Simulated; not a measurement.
# What other settings do to the phonons of NiO2 monolayer (1T), part 2 of 2

Which inputs matter for the phonons of NiO2 monolayer (1T), and which break the run?

DFT PBEsol, scalar-relativistic, plane waves, PAW.

So far, highest frequency on the path or at a solved wavevector (cm⁻¹): step 3 (the dispersion) 659.

## 5. Test: Methfessel-Paxton smearing 0.05 eV

The change under test: Methfessel-Paxton smearing 0.05 eV. Smearing changes how the states near the Fermi level or the gap screen a displacement. Against the base run the input also has a 2×2×1 q mesh and no typed dielectric and Born tensors.

input.yaml reads:

```yaml
crystal:
  lattice:
    - [2.7833739096, 0.0, 0.0]
    - [-1.3916869548, 2.410472514, 0.0]
    - [0.0, 0.0, 28.308]
  atoms:
    - { symbol: Ni, position: [0.0, 0.0, 0.3532570298] }
    - { symbol: O, position: [0.3333333333, 0.6666666667, 0.3862288871] }
    - { symbol: O, position: [0.6666666667, 0.3333333333, 0.3202851726] }
  periodic: [true, true, false]
kpoints:
  mp_grid: { grid: [12, 12, 1] }
hamiltonian:
  xc: pbesol
scf:
  occupations: { method: methfessel_paxton, width: 0.05 }
output:
  eigenvalues: true
phonons:
  method: dfpt
  qmesh: [2, 2, 1]
  temperatures: { t_max: 1000, t_step: 50 }
  qpath:
    path:
      - [0.0, 0.0, 0.0]
      - [0.5, 0.0, 0.0]
      - [0.33333333, 0.33333333, 0.0]
      - [0.0, 0.0, 0.0]
    npoints: 10
```

On the command line:

```console
$ dft run input.yaml --threads 8 --pin off --max-ram 14336MiB --backend cpu --events-out ev --progress --plain --runs-dir out
```

Numbers of over 12 decimals in the logs are rounded to 6 here.

What it wrote:

```text
[...]
Crystal: 3 atoms, lattice volume = 189.925 Å³
Basis set: ecut = 420 eV, 3755 PW (Γ), exchange–correlation on 40×40×384 points (8 copies of the dense FFT grid, shifted against one another)
Bands: 19, of which v1, the nominal top of the filled ones, is band 15 counted from 1 (14 counted from 0)
Symmetry: 12 space group operations
k-points: 19 of 144 (irreducible under 6 space group operations, time reversal used)
[...]
SCF iter   1: F=—  HF=-6923.851147 eV  |F-HF|=—  |Δ(HF+E_count)|=         —  Δρ=6.38e-3  dr2=3.93e-2  ethr=1.77e-3  ⟨swp⟩=11.3  Hψ=2727  notcnv=0
[...]
SCF iter  11: F=-6923.836935 eV  HF=-6923.836935 eV  |F-HF|=9.09e-13  |Δ(HF+E_count)|=  2.55e-11  S|Δr|=    0.00e0  Δρ=1.26e-8  dr2=4.07e-13  ethr=1.00e-12  ⟨swp⟩=14.4  Hψ=2767  notcnv=0
SCF 1 converged in 11 iterations: F = -6923.836935 eV  dr2 = 4.07e-13
[...]
SCF converged after 11 iterations
Stability not checked: this state was not tested for a lower state beside it, because cold or Methfessel-Paxton smearing, or corrected tetrahedra, fill the levels in a way that the test cannot read (fill_not_monotonic; see scf.lower_state_search)
Free energy (F): -6923.836935 eV
[...]
Internal energy: -6923.836935 eV  (E = F + TS)
E sigma→0 (E₀):  -6923.836935 eV
Fermi energy:    -7.404052 eV
Step filling:    the computed levels leave a gap of 1.3027 eV = 26.1 smearing widths at the electron count; against every level under it full and every level over it empty, smearing changes F+E_penalty+E_count by +2.34e-74 meV and its σ→0 estimate by -1.97e-72 meV
[...]
--- Band table (eV; the first three rows and the last of 19) ---
  k-point 0: bands = [... 11 lower, -9.3875, -9.0480, -9.0480, -8.1283, -5.5977, -5.5977, -0.6932, -0.2672]
  k-point 1: bands = [... 11 lower, -9.2465, -9.1438, -8.8957, -8.0673, -5.8401, -5.6547, -0.4659, -0.0953]
  k-point 2: bands = [... 11 lower, -9.3403, -8.8428, -8.7123, -8.0755, -6.3899, -5.7717, 0.1521, 0.4118]
  k-point 18: bands = [... 11 lower, -10.8432, -9.7468, -8.6819, -8.6819, -6.3891, -6.3891, 6.5088, 6.6262]
[...]
ASR residual: 3.047e-5 → 0.000e0 eV/Å²; symmetrization residual: 2.249e-6 eV/Å²
[...]
ASR residual per site (eV/Å²): 3.05e-5 1.67e-5 1.22e-5
  Γ frequencies (cm⁻¹): 0.00 0.00 0.00 496.92 496.92 571.89 577.99 577.99 659.19
--- Phonons (arbitrary-q DFPT): 2 irreducible q on the 2×2×1 mesh ---
[...]
interpolated dispersion: 31 rows × 9 modes
[...]
```

It took 32 s on 8 threads of Arm Neoverse V2, shared host; peak memory 0.98 GiB.

Numbers from this step:

```
sum-rule residual before enforcement                       : 3.05e-5 eV/Å²
mean frequency                                             : 457.4 cm⁻¹
lowest mode on the q mesh (acoustic modes at Γ apart)      : 239.2 cm⁻¹
edges of the widest gap between branches, on path and mesh : 525, 560.1 cm⁻¹
```

Frequencies (cm⁻¹) solved at each irreducible wavevector; negative means imaginary. Frequencies by wavevector, by row:

```tsv
q in reciprocal lattice units	star	mode 1	mode 2	mode 3	mode 4	mode 5	mode 6	mode 7	mode 8	mode 9
0 0 0	1	0	0	0	496.9	496.9	571.9	578	578	659.2
0 -0.5 0	3	239.2	301.5	444.1	455.5	468.8	569.9	578.8	586	629.7
```

Without the LO-TO term. Patterns of degenerate modes are one choice out of their space. Modes at Γ, with each element's share of the kinetic energy:

```tsv
mode	frequency (cm⁻¹)	symmetry	Ni %	O %
1	0.0	acoustic	65	35
2	0.0	acoustic	65	35
3	0.0	acoustic	65	35
4	496.9	Eg	0	100
5	496.9	Eg	0	100
6	571.9	A1g	0	100
7	578.0	Eu	35	65
8	578.0	Eu	35	65
9	659.2	A2u	35	65
```

With Methfessel-Paxton smearing 0.05 eV the modes at Γ move by less than 0.1 cm⁻¹. The gap is many times the width, so the smearing changes the occupations by next to nothing.

## 6. Test: cold smearing 0.2 eV

The change under test: cold smearing 0.2 eV. Against the base run the input also has a 2×2×1 q mesh and no typed dielectric and Born tensors.

The program narrowed the width to 0.173 eV.

Changes to input.yaml since step 5:

```diff
@@ -15,3 +15,3 @@
 scf:
-  occupations: { method: methfessel_paxton, width: 0.05 }
+  occupations: { method: cold, width: 0.2 }
 output:
```

What it wrote:

```text
[...]
Crystal: 3 atoms, lattice volume = 189.925 Å³
Basis set: ecut = 420 eV, 3755 PW (Γ), exchange–correlation on 40×40×384 points (8 copies of the dense FFT grid, shifted against one another)
Bands: 19, of which v1, the nominal top of the filled ones, is band 15 counted from 1 (14 counted from 0)
Symmetry: 12 space group operations
k-points: 19 of 144 (irreducible under 6 space group operations, time reversal used)
[...]
SCF iter   1: F=—  HF=-6923.851162 eV  |F-HF|=—  |Δ(HF+E_count)|=         —  Δρ=6.37e-3  dr2=3.92e-2  ethr=1.77e-3  ⟨swp⟩=9.4  Hψ=2525  notcnv=0
[...]
SCF iter  15: F=-6923.836936 eV  HF=-6923.836936 eV  |F-HF|=3.57e-10  |Δ(HF+E_count)|=  2.27e-10  S|Δr|=  3.49e-11  Δρ=3.82e-8  dr2=2.38e-12  ethr=1.00e-12  ⟨swp⟩=9.2  Hψ=2973  notcnv=0
SCF 1 converged in 15 iterations: F = -6923.836936 eV  dr2 = 2.38e-12
[...]
SCF converged after 15 iterations
[...]
Free energy (F): -6923.836936 eV
F+E_penalty+E_count: -6923.836935 eV  (lagrangian_ev)
[...]
Internal energy: -6923.836936 eV  (E = F + TS)
E sigma→0 (E₀):  -6923.836936 eV
Fermi energy:    -7.278506 eV
Smearing:        width narrowed from 0.2000 eV (input) to 0.1730 eV after iteration 11, whose occupations did not sum to the number of electrons (Fermi level in a gap)
[...]
--- Band table (eV; the first three rows and the last of 19) ---
  k-point 0: bands = [... 11 lower, -9.3875, -9.0480, -9.0480, -8.1283, -5.5977, -5.5977, -0.6932, -0.2672]
  k-point 1: bands = [... 11 lower, -9.2465, -9.1438, -8.8957, -8.0673, -5.8401, -5.6546, -0.4658, -0.0953]
  k-point 2: bands = [... 11 lower, -9.3403, -8.8428, -8.7123, -8.0755, -6.3899, -5.7717, 0.1521, 0.4118]
  k-point 18: bands = [... 11 lower, -10.8432, -9.7468, -8.6819, -8.6819, -6.3891, -6.3891, 6.5088, 6.6262]
[...]
ASR residual: 1.043e-4 → 0.000e0 eV/Å²; symmetrization residual: 2.256e-6 eV/Å²
[...]
ASR residual per site (eV/Å²): 1.04e-4 7.20e-7 3.99e-6
  Γ frequencies (cm⁻¹): 0.00 0.00 0.00 496.92 496.92 571.89 577.99 577.99 659.19
--- Phonons (arbitrary-q DFPT): 2 irreducible q on the 2×2×1 mesh ---
[...]
interpolated dispersion: 31 rows × 9 modes
[...]
```

It took 31 s on 8 threads; peak memory 0.97 GiB.

Numbers from this step:

- sum-rule residual before enforcement: 1.04e-4 eV/Å²
- mean frequency: 457.7 cm⁻¹

Frequencies (cm⁻¹) solved at each irreducible wavevector; negative means imaginary. Frequencies by wavevector, by row:

```tsv
q in reciprocal lattice units	star	mode 1	mode 2	mode 3	mode 4	mode 5	mode 6	mode 7	mode 8	mode 9
0 0 0	1	0	0	0	496.9	496.9	571.9	578	578	659.2
0 -0.5 0	3	239.2	301.5	444.1	455.5	468.8	569.9	578.8	586	629.7
```

Without the LO-TO term. Patterns of degenerate modes are one choice out of their space. The modes at Γ (shares of kinetic energy by element, %):

```tsv
mode	frequency (cm⁻¹)	symmetry	Ni %	O %
1	0.0	acoustic	65	35
2	0.0	acoustic	65	35
3	0.0	acoustic	65	35
4	496.9	Eg	0	100
5	496.9	Eg	0	100
6	571.9	A1g	0	100
7	578.0	Eu	35	65
8	578.0	Eu	35	65
9	659.2	A2u	35	65
```

With cold smearing 0.2 eV the modes at Γ move by less than 0.1 cm⁻¹.

## 7. Results

| Property | Result |
| --- | --- |
| highest optical mode at the zone centre (no LO-TO term), base | 659 cm⁻¹ |
| lowest optical zone-centre mode, base | 497 cm⁻¹ |
| highest optical mode at the zone centre (no LO-TO term), Methfessel-Paxton smearing 0.05 eV | 659 cm⁻¹ |
| lowest optical zone-centre mode, Methfessel-Paxton smearing 0.05 eV | 497 cm⁻¹ |
| highest optical mode at the zone centre (no LO-TO term), cold smearing 0.2 eV | 659 cm⁻¹ |
| lowest optical zone-centre mode, cold smearing 0.2 eV | 497 cm⁻¹ |

With Raman on, field off the run was refused at the start: Raman tensors without the field response. With Methfessel-Paxton smearing 0.05 eV the modes at Γ move by less than 0.1 cm⁻¹. The gap is many times the width, so the smearing changes the occupations by next to nothing. With cold smearing 0.2 eV the modes at Γ move by less than 0.1 cm⁻¹. In a sheet or slab the interpolated bending branch near Γ is rough, since the rotational sum rule isn't imposed. Dielectric tensors refer to the cell with its vacuum. The starting cell was built on a prototype and not taken from a measurement. These are harmonic frequencies at zero temperature: anharmonic shifts, linewidths and thermal expansion are left out.

[Logs are printed without paths, hosts, clocks, repeated set-up lines and the standing remarks that a program may print on its own settings, such as how far it seeks lower states.]

[Hosts, paths, dates, database ids (printed as entryN), source tags and the programs' standing remarks are cut or masked in the printed files.]
